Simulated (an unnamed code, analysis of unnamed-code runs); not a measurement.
# Zn3SbN3 (Cm), nudged elastic band: H transfer from N to N (q = +1), part 3 of 5

Wanted: path and barrier of a jump of H in Zn3SbN3 (Cm) at charge +1. The case: H transfer from N to N, in a cell of 56 host atoms with 1 H put in.

unnamed code; plane-wave PAW DFT, PBEsol; nudged elastic band between two relaxed defect structures at fixed charge in a uniform background.

So far: Set-up; Relaxation of the start point, charge +1; Relaxation of the end point, charge +1.

## (4) Nudged elastic band, charge +1

5 movable images are laid between the ends on a pair-potential path, which keeps atoms from colliding in the first guess. Each image feels the true force across the path and a spring force along it. The highest image is set to climb to the top of the path.

This step: plane-wave PAW DFT, PBEsol; nudged elastic band between two relaxed defect structures at fixed charge in a uniform background.

Input file qp1.neb/input.yaml:

```yaml
crystal:
  lattice:
    - [6.75971426, -6.53433939, 0.00612541]
    - [6.75971426, 6.53433939, 0.00612541]
    - [-6.39637934, 0.0, 9.04065438]
  atoms:
    - { symbol: Zn, position: [0.17555597, 0.18031599, 0.44345032] }
    - { symbol: Zn, position: [0.32762907, 0.11312535, 0.23873249] }
    - { symbol: Zn, position: [0.11772874, 0.34300466, 0.24150767] }
    - { symbol: Sb, position: [0.46211675, 0.47686735, 0.51242492] }
    - { symbol: "N", position: [0.02398985, 0.29478906, 0.35135279] }
    - { symbol: "N", position: [0.28936673, 0.02726235, 0.3545567] }
    - { symbol: "N", position: [0.14813795, 0.15354822, 0.09447961] }
    - { symbol: Zn, position: [0.17561687, 0.17949312, 0.94089544] }
    - { symbol: Zn, position: [0.33855951, 0.12279848, 0.74112701] }
    - { symbol: Zn, position: [0.11944261, 0.3452705, 0.74505253] }
    - { symbol: Sb, position: [0.46924526, 0.47192102, 1.00136539] }
    - { symbol: "N", position: [0.02519921, 0.29494215, 0.85241499] }
    - { symbol: "N", position: [0.29196988, 0.03003382, 0.85204361] }
    - { symbol: "N", position: [0.14920322, 0.15685107, 0.59800239] }
    - { symbol: Zn, position: [0.17689944, 0.681297, 0.44432218] }
    - { symbol: Zn, position: [0.33797717, 0.62460094, 0.24513293] }
    - { symbol: Zn, position: [0.11864733, 0.84238778, 0.24323978] }
    - { symbol: Sb, position: [0.4702916, 0.97276312, 0.5044483] }
    - { symbol: "N", position: [0.02930408, 0.79920827, 0.35724979] }
    - { symbol: "N", position: [0.29112876, 0.5282281, 0.3538833] }
    - { symbol: "N", position: [0.14906571, 0.65282769, 0.09792652] }
    - { symbol: Zn, position: [0.17557387, 0.67971384, 0.94458167] }
    - { symbol: Zn, position: [0.34159556, 0.6233732, 0.74570569] }
    - { symbol: Zn, position: [0.12075926, 0.84335677, 0.74416632] }
    - { symbol: Sb, position: [0.46825384, 0.97150465, 1.00174256] }
    - { symbol: "N", position: [0.02589443, 0.79296127, 0.85168969] }
    - { symbol: "N", position: [0.29131627, 0.53067633, 0.85414748] }
    - { symbol: "N", position: [0.1535998, 0.65399311, 0.59896817] }
    - { symbol: Zn, position: [0.67829047, 0.17849222, 0.43780348] }
    - { symbol: Zn, position: [0.84770881, 0.11027907, 0.23866553] }
    - { symbol: Zn, position: [0.68003428, 0.3505244, 0.20807174] }
    - { symbol: Sb, position: [0.97362305, 0.47254323, 0.50814733] }
    - { symbol: "N", position: [0.5130958, 0.2884276, 0.35813097] }
    - { symbol: "N", position: [0.79135961, 0.02714626, 0.34956341] }
    - { symbol: "N", position: [0.65965285, 0.14021591, 0.08540603] }
    - { symbol: Zn, position: [0.67343476, 0.17149551, 0.92540137] }
    - { symbol: Zn, position: [0.84073321, 0.12103276, 0.73585359] }
    - { symbol: Zn, position: [0.62003551, 0.34331255, 0.7402461] }
    - { symbol: Sb, position: [0.9669652, 0.47048253, 1.00307651] }
    - { symbol: "N", position: [0.52448503, 0.29430841, 0.84818158] }
    - { symbol: "N", position: [0.79149397, 0.02314695, 0.84229669] }
    - { symbol: "N", position: [0.64972028, 0.15526609, 0.59226873] }
    - { symbol: Zn, position: [0.67128432, 0.67724281, 0.4419264] }
    - { symbol: Zn, position: [0.84351544, 0.63270655, 0.24256725] }
    - { symbol: Zn, position: [0.61797397, 0.84262101, 0.2425516] }
    - { symbol: Sb, position: [0.96862497, 0.97486002, 0.50580447] }
    - { symbol: "N", position: [0.52487903, 0.79376058, 0.35180194] }
    - { symbol: "N", position: [0.80115362, 0.54175013, 0.36055854] }
    - { symbol: "N", position: [0.65055329, 0.65517773, 0.0957473] }
    - { symbol: Zn, position: [0.67805175, 0.68111722, 0.94209483] }
    - { symbol: Zn, position: [0.84049898, 0.62083236, 0.74228131] }
    - { symbol: Zn, position: [0.61763134, 0.8411803, 0.7395634] }
    - { symbol: Sb, position: [0.96550771, 0.97100113, 0.99904882] }
    - { symbol: "N", position: [0.52613594, 0.79482451, 0.85157389] }
    - { symbol: "N", position: [0.79147706, 0.5288545, 0.85222432] }
    - { symbol: "N", position: [0.64838316, 0.64837715, 0.59564441] }
    - { symbol: H, position: [0.50889096, 0.33350608, 0.28598902] }
total_charge: 1
basis:
  ecutwfc: 420
  xc_grid: 2
hamiltonian:
  xc: pbesol
kpoints:
  mp_grid: { grid: [1, 1, 1], shift: [0.25, 0.25, 0.25] }
scf:
  occupations: { method: fixed }
  max_iter: 120
output:
  forces: true
neb:
  images: 5
  f_tol: 0.04
  climbing: true
  initial_path: idpp
  max_iterations: 45
  order_check: true
  final_atoms:
    - { symbol: Zn, position: [0.17762062, 0.17824862, 0.44358205] }
    - { symbol: Zn, position: [0.34036156, 0.12041844, 0.24156945] }
    - { symbol: Zn, position: [0.11066329, 0.33033646, 0.23896017] }
    - { symbol: Sb, position: [0.47428048, 0.46479684, 0.51258365] }
    - { symbol: "N", position: [0.0246573, 0.29208987, 0.35471583] }
    - { symbol: "N", position: [0.29207311, 0.02668137, 0.35140358] }
    - { symbol: "N", position: [0.15082993, 0.15078465, 0.09459084] }
    - { symbol: Zn, position: [0.1767629, 0.17824151, 0.94099368] }
    - { symbol: Zn, position: [0.3426287, 0.12204762, 0.7450759] }
    - { symbol: Zn, position: [0.12012608, 0.34108698, 0.74128074] }
    - { symbol: Sb, position: [0.46929134, 0.47187954, 1.00142389] }
    - { symbol: "N", position: [0.02725399, 0.29455, 0.85212588] }
    - { symbol: "N", position: [0.29226611, 0.0279113, 0.8524896] }
    - { symbol: "N", position: [0.15414784, 0.15181476, 0.59808697] }
[... 3 lines left out ...]
    - { symbol: Sb, position: [0.46982255, 0.97614929, 0.50804513] }
[... 6 lines left out ...]
    - { symbol: Sb, position: [0.46779724, 0.96963217, 1.00312593] }
[... 6 lines left out ...]
    - { symbol: Sb, position: [0.97002004, 0.47296234, 0.50453608] }
[... 4 lines left out ...]
    - { symbol: Zn, position: [0.8405924, 0.12333582, 0.74427013] }
    - { symbol: Zn, position: [0.62046733, 0.34420542, 0.7454908] }
    - { symbol: Sb, position: [0.96868261, 0.47088338, 1.00173703] }
[... 1 line left out ...]
    - { symbol: "N", position: [0.79025458, 0.02850599, 0.8518094] }
    - { symbol: "N", position: [0.65133797, 0.1561234, 0.59895646] }
    - { symbol: Zn, position: [0.67445708, 0.673884, 0.44185523] }
    - { symbol: Zn, position: [0.84004184, 0.62052473, 0.24253325] }
    - { symbol: Zn, position: [0.63008042, 0.8460896, 0.24252718] }
    - { symbol: Sb, position: [0.9721389, 0.97125111, 0.50589479] }
    - { symbol: "N", position: [0.53893196, 0.80371724, 0.36037839] }
    - { symbol: "N", position: [0.79108557, 0.52752017, 0.35181568] }
    - { symbol: "N", position: [0.65256484, 0.653148, 0.09571744] }
    - { symbol: Zn, position: [0.678376, 0.68066816, 0.94202465] }
    - { symbol: Zn, position: [0.83851035, 0.62031069, 0.73956201] }
    - { symbol: Zn, position: [0.61812634, 0.84314484, 0.74233193] }
    - { symbol: Sb, position: [0.96830768, 0.9681569, 0.99919405] }
    - { symbol: "N", position: [0.5260928, 0.79409142, 0.85221842] }
    - { symbol: "N", position: [0.79204002, 0.52870441, 0.85146296] }
    - { symbol: "N", position: [0.64567144, 0.65109477, 0.59564966] }
    - { symbol: H, position: [0.33120468, 0.51254558, 0.28679996] }
```

Run with:

```
dft run input.yaml --threads 32 --pin off --max-ram 84787MiB --backend cuda --events-out ev --progress --plain --runs-dir out --max-vram 78GiB
```

Numbers of over 12 decimals in the logs are rounded to 6 here.

The log of the run:

```text
[...]
Warning: neb: disabling space-group detection — the band's intermediate images generally break the endpoint symmetry, so the full k-mesh is solved, and no spatial operation symmetrises the density, except that a semilocal band can use its path's symmetry [...]
[...]
parallel-image band execution: 3 concurrent image workers
NEB image 0
[...]
Crystal: 57 atoms, lattice volume = 799.168 Å³
Basis set: ecut = 420 eV, 15649 PW (Γ), exchange–correlation on 128×128×150 points (8 copies of the dense FFT grid, shifted against one another)
Bands: 321, of which v1, the nominal top of the filled ones, is band 264 counted from 1 (263 counted from 0)
Symmetry: 1 space group operations
k-points: 1
[...]
SCF iter   1: F=—  HF=-139111.875602 eV  |F-HF|=—  |Δ(HF+E_count)|=         —  Δρ=1.15e-2  dr2=1.07e0  ethr=1.77e-3  ⟨swp⟩=5.0  Hψ=1074  notcnv=0  defer=55
[...]
SCF iter   2: F=—  HF=-139111.600580 eV  |F-HF|=—  |Δ(HF+E_count)|=   2.75e-1  Δρ=2.31e-3  dr2=5.10e-2  ethr=2.02e-4  ⟨swp⟩=3.0  Hψ=556  notcnv=0  defer=55
[...]
SCF iter  11: F=-139111.581153 eV  HF=-139111.581153 eV  |F-HF|=1.47e-8  |Δ(HF+E_count)|=   5.06e-8  Δρ=2.80e-6  dr2=7.60e-8  ethr=1.89e-11  ⟨swp⟩=4.0  Hψ=1077  notcnv=0
SCF 1 converged in 11 iterations: F = -139111.581153 eV  dr2 = 7.60e-8
[...]
NSCF: frozen V_eff on 1 k-points
NEB image 6
[...]
SCF 2 converged in 11 iterations: F = -139111.581147 eV  dr2 = 7.60e-8
[...]
NEB end point (image 0): max|allowed force component| = 6.541e-3 eV/Å (the criterion of neb.relax_end_points is 1.000e-2)
NEB end point (image 6): max|allowed force component| = 5.887e-3 eV/Å (the criterion of neb.relax_end_points is 1.000e-2)
NEB image 1
[...]
SCF 3 converged in 11 iterations: F = -139110.637081 eV  dr2 = 5.96e-8
[...]
SCF 7 converged in 11 iterations: F = -139110.643032 eV  dr2 = 5.91e-8
[...]
SCF 11 converged in 10 iterations: F = -139110.549831 eV  dr2 = 4.40e-8
[...]
SCF 15 converged in 10 iterations: F = -139110.408608 eV  dr2 = 5.08e-8
[...]
SCF 19 converged in 9 iterations: F = -139111.096732 eV  dr2 = 8.88e-8
[...]
SCF 23 converged in 8 iterations: F = -139111.461195 eV  dr2 = 8.42e-8
[...]
SCF 27 converged in 8 iterations: F = -139111.464020 eV  dr2 = 8.22e-8
[...]
SCF 31 converged in 9 iterations: F = -139111.277180 eV  dr2 = 5.26e-8
[...]
SCF 35 converged in 7 iterations: F = -139110.641317 eV  dr2 = 6.92e-8
[...]
SCF 39 converged in 7 iterations: F = -139111.293715 eV  dr2 = 9.95e-8
[...]
SCF 43 converged in 7 iterations: F = -139111.481459 eV  dr2 = 3.86e-8
[...]
SCF 47 converged in 7 iterations: F = -139111.482876 eV  dr2 = 3.86e-8
[...]
SCF 51 converged in 12 iterations: F = -139110.484396 eV  dr2 = 6.13e-10
[...]
SCF 55 converged in 12 iterations: F = -139110.516907 eV  dr2 = 4.86e-10
[...]
SCF 59 converged in 12 iterations: F = -139110.527461 eV  dr2 = 2.61e-10
[...]
SCF 63 converged in 12 iterations: F = -139110.489545 eV  dr2 = 3.50e-10
[...]
SCF 67 converged in 12 iterations: F = -139110.477892 eV  dr2 = 3.62e-10
[...]
SCF 71 converged in 9 iterations: F = -139110.892253 eV  dr2 = 9.06e-8
[...]
SCF 75 converged in 9 iterations: F = -139111.438908 eV  dr2 = 5.64e-8
[...]
SCF 79 converged in 9 iterations: F = -139110.703231 eV  dr2 = 1.63e-8
[...]
SCF converged after 6 iterations
[...]
- [6.75971426, 6.53433939, 0.00612541]
    - [-6.39637934, 0.0, 9.04065438]
  atoms:
    - { symbol: Zn, position: [0.174686, 0.177376, 0.438569] }
    - { symbol: Zn, position: [0.334648, 0.114486, 0.235442] }
    - { symbol: Zn, position: [0.111765, 0.337369, 0.235395] }
    - { symbol: Sb, position: [0.478501, 0.481183, 0.526349] }
    - { symbol: N, position: [0.025191, 0.293420, 0.349453] }
    - { symbol: N, position: [0.290740, 0.027873, 0.349481] }
    - { symbol: N, position: [0.150237, 0.152920, 0.091421] }
    - { symbol: Zn, position: [0.174740, 0.177410, 0.935674] }
    - { symbol: Zn, position: [0.341258, 0.123084, 0.740375] }
    - { symbol: Zn, position: [0.120415, 0.343941, 0.740381] }
    - { symbol: Sb, position: [0.469558, 0.472235, 1.003468] }
    - { symbol: N, position: [0.025340, 0.294627, 0.848405] }
    - { symbol: N, position: [0.291937, 0.027998, 0.848388] }
    - { symbol: N, position: [0.150910, 0.153591, 0.594149] }
    - { symbol: Zn, position: [0.177135, 0.669371, 0.431107] }
    - { symbol: Zn, position: [0.343864, 0.629116, 0.242157] }
    - { symbol: Zn, position: [0.118492, 0.842847, 0.239543] }
    - { symbol: Sb, position: [0.469193, 0.975874, 0.503617] }
    - { symbol: N, position: [0.028231, 0.792129, 0.349846] }
    - { symbol: N, position: [0.305420, 0.507663, 0.342401] }
    - { symbol: N, position: [0.152621, 0.653350, 0.096079] }
    - { symbol: Zn, position: [0.178312, 0.680812, 0.942058] }
    - { symbol: Zn, position: [0.342741, 0.624849, 0.746255] }
    - { symbol: Zn, position: [0.123013, 0.839930, 0.736274] }
    - { symbol: Sb, position: [0.467648, 0.974287, 1.002902] }
    - { symbol: N, position: [0.029453, 0.794206, 0.847823] }
    - { symbol: N, position: [0.292910, 0.529411, 0.852371] }
    - { symbol: N, position: [0.158251, 0.649412, 0.590840] }
    - { symbol: Zn, position: [0.666666, 0.179867, 0.431073] }
    - { symbol: Zn, position: [0.840170, 0.121150, 0.239524] }
    - { symbol: Zn, position: [0.626459, 0.346552, 0.242141] }
    - { symbol: Sb, position: [0.973199, 0.471843, 0.503614] }
    - { symbol: N, position: [0.504981, 0.308097, 0.342432] }
    - { symbol: N, position: [0.789434, 0.030917, 0.349837] }
    - { symbol: N, position: [0.650650, 0.155289, 0.096072] }
    - { symbol: Zn, position: [0.678120, 0.180981, 0.942053] }
    - { symbol: Zn, position: [0.837270, 0.125691, 0.736268] }
    - { symbol: Zn, position: [0.622196, 0.345382, 0.746249] }
    - { symbol: Sb, position: [0.971627, 0.470338, 1.002914] }
    - { symbol: N, position: [0.526726, 0.295583, 0.852361] }
    - { symbol: N, position: [0.791535, 0.032148, 0.847825] }
    - { symbol: N, position: [0.646757, 0.160920, 0.590816] }
    - { symbol: Zn, position: [0.679378, 0.682063, 0.448011] }
    - { symbol: Zn, position: [0.840447, 0.622866, 0.243403] }
    - { symbol: Zn, position: [0.620182, 0.843127, 0.243394] }
    - { symbol: Sb, position: [0.969278, 0.971985, 0.501229] }
    - { symbol: N, position: [0.530407, 0.797410, 0.356929] }
    - { symbol: N, position: [0.794745, 0.533099, 0.356954] }
    - { symbol: N, position: [0.651720, 0.654390, 0.098033] }
    - { symbol: Zn, position: [0.680459, 0.683132, 0.946445] }
    - { symbol: Zn, position: [0.846425, 0.623719, 0.747116] }
    - { symbol: Zn, position: [0.621056, 0.849112, 0.747117] }
    - { symbol: Sb, position: [0.968446, 0.971136, 0.996740] }
    - { symbol: N, position: [0.528330, 0.796516, 0.854954] }
    - { symbol: N, position: [0.793837, 0.530991, 0.854958] }
    - { symbol: N, position: [0.654489, 0.657154, 0.603628] }
    - { symbol: H, position: [0.391439, 0.394049, 0.296770] }
```

It took 35 s on 1 × NVIDIA GB200 with 32 threads of Arm Neoverse V2, shared host; peak memory 1.9 GiB; 2.1 min of CPU time.

Reading the cycles: dr2 is the Hartree energy of the density residual (eV), the measure of convergence; HF is the Harris–Foulkes estimate of the energy, which meets the free energy F at convergence.

The path, image by image:

```tsv
image	path (Å)	energy (eV)	H57: x, y, z (Å)
0	0.000	0.0000	3.865, -1.146, 2.591
1	0.596	0.0997	3.655, -0.823, 2.454
2	1.192	0.2817	3.443, -0.459, 2.504
3	1.787	0.9388	3.411, 0.017, 2.688
4	2.387	0.2802	3.443, 0.496, 2.503
5	2.986	0.0983	3.657, 0.861, 2.455
6	3.585	0.0000	3.869, 1.185, 2.598
```

Numbers from this step:

| Quantity | Value |
| --- | --- |
| free energy | -139110.6424 eV |
| barrier forward | 0.9388 eV |
| barrier backward | 0.9388 eV |
| end less start | 6.38e-6 eV |
| hop length | 2.331 Å |

Track of the atom that was set to move:

```tsv
image	x (Å)	y (Å)	z (Å)	nearest neighbour	distance (Å)
0	3.865	-1.146	2.591	N	1.036
1	3.655	-0.823	2.454	N	1.044
2	3.443	-0.459	2.504	N	1.059
3	3.411	0.017	2.688	N	1.371
4	3.443	0.496	2.503	N	1.059
5	3.657	0.861	2.455	N	1.044
6	3.869	1.185	2.598	N	1.036
```

The band met its tolerance of 0.04 eV/Å after 9 iterations, with image 3 on top (the start counts as 0). H57, which moves farthest between the ends, has 1 N at 1.04 Å nearest at the start and 2 N at 1.37 Å at the top.

(Part 3 of 5 ends here.)

[Logs are printed without paths, hosts, clocks, repeated set-up lines and the standing remarks that a program may print on its own settings, such as how far it seeks lower states.]

[Hosts, paths, dates, database ids (printed as entryN), source tags and the programs' standing remarks are cut or masked in the printed files.]
